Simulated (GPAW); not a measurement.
Computed results, one entry a study.

## Screening of a field by N/Mo(110)

The cell holds 5 atoms: 4 Mo and 1 N. Its edges and angles: a = 2.728 Å, b = 2.728 Å, c = 26.289 Å, α = 90.0°, β = 90.0°, γ = 70.5°. Vacuum lies along c.

* method: GPAW, PAW setups; slab in vacuum (and 2 further levels or steps)
* program: GPAW 26.7.0
* settings of one run: mode pw, cutoff 500 eV, PBE, k mesh (12, 12), fermi-dirac smearing, smearing width 0.1 eV, nbands 160, dipole on, probe 6.8 Å
* cost: 10 runs, 2 h in all on 1 thread of Arm Neoverse V2, shared host (the runs of this entry)
* notes: The in-plane lattice was kept as typed, which isn’t the functional’s own and leaves some strain; spin-orbit coupling and temperature are left out.
* work function, upper and lower face: 6.146 and 4.566 eV
* dipole along the normal: -0.0612 e Å
* induced dipole per field: 0.411 e Å per V/Å
* out-of-plane polarisability per area, α/(ε0 A): 10.6 Å

The field induces 0.411 e Å per V/Å, a polarisable thickness α/(ε0 A) of 10.6 Å beside 7.85 Å between the outermost nuclei. A perfect conductor would give the distance between its two image planes; a dielectric of thickness t gives t(1 - 1/ε). The two faces differ by 1.6 eV, the step that the slab's dipole makes (e p/(ε0 A) gives 1.6 eV), so the dipole layer is needed.

[Hosts, paths, dates, database ids (printed as entryN), source tags and the programs' standing remarks are cut or masked in the printed files.]
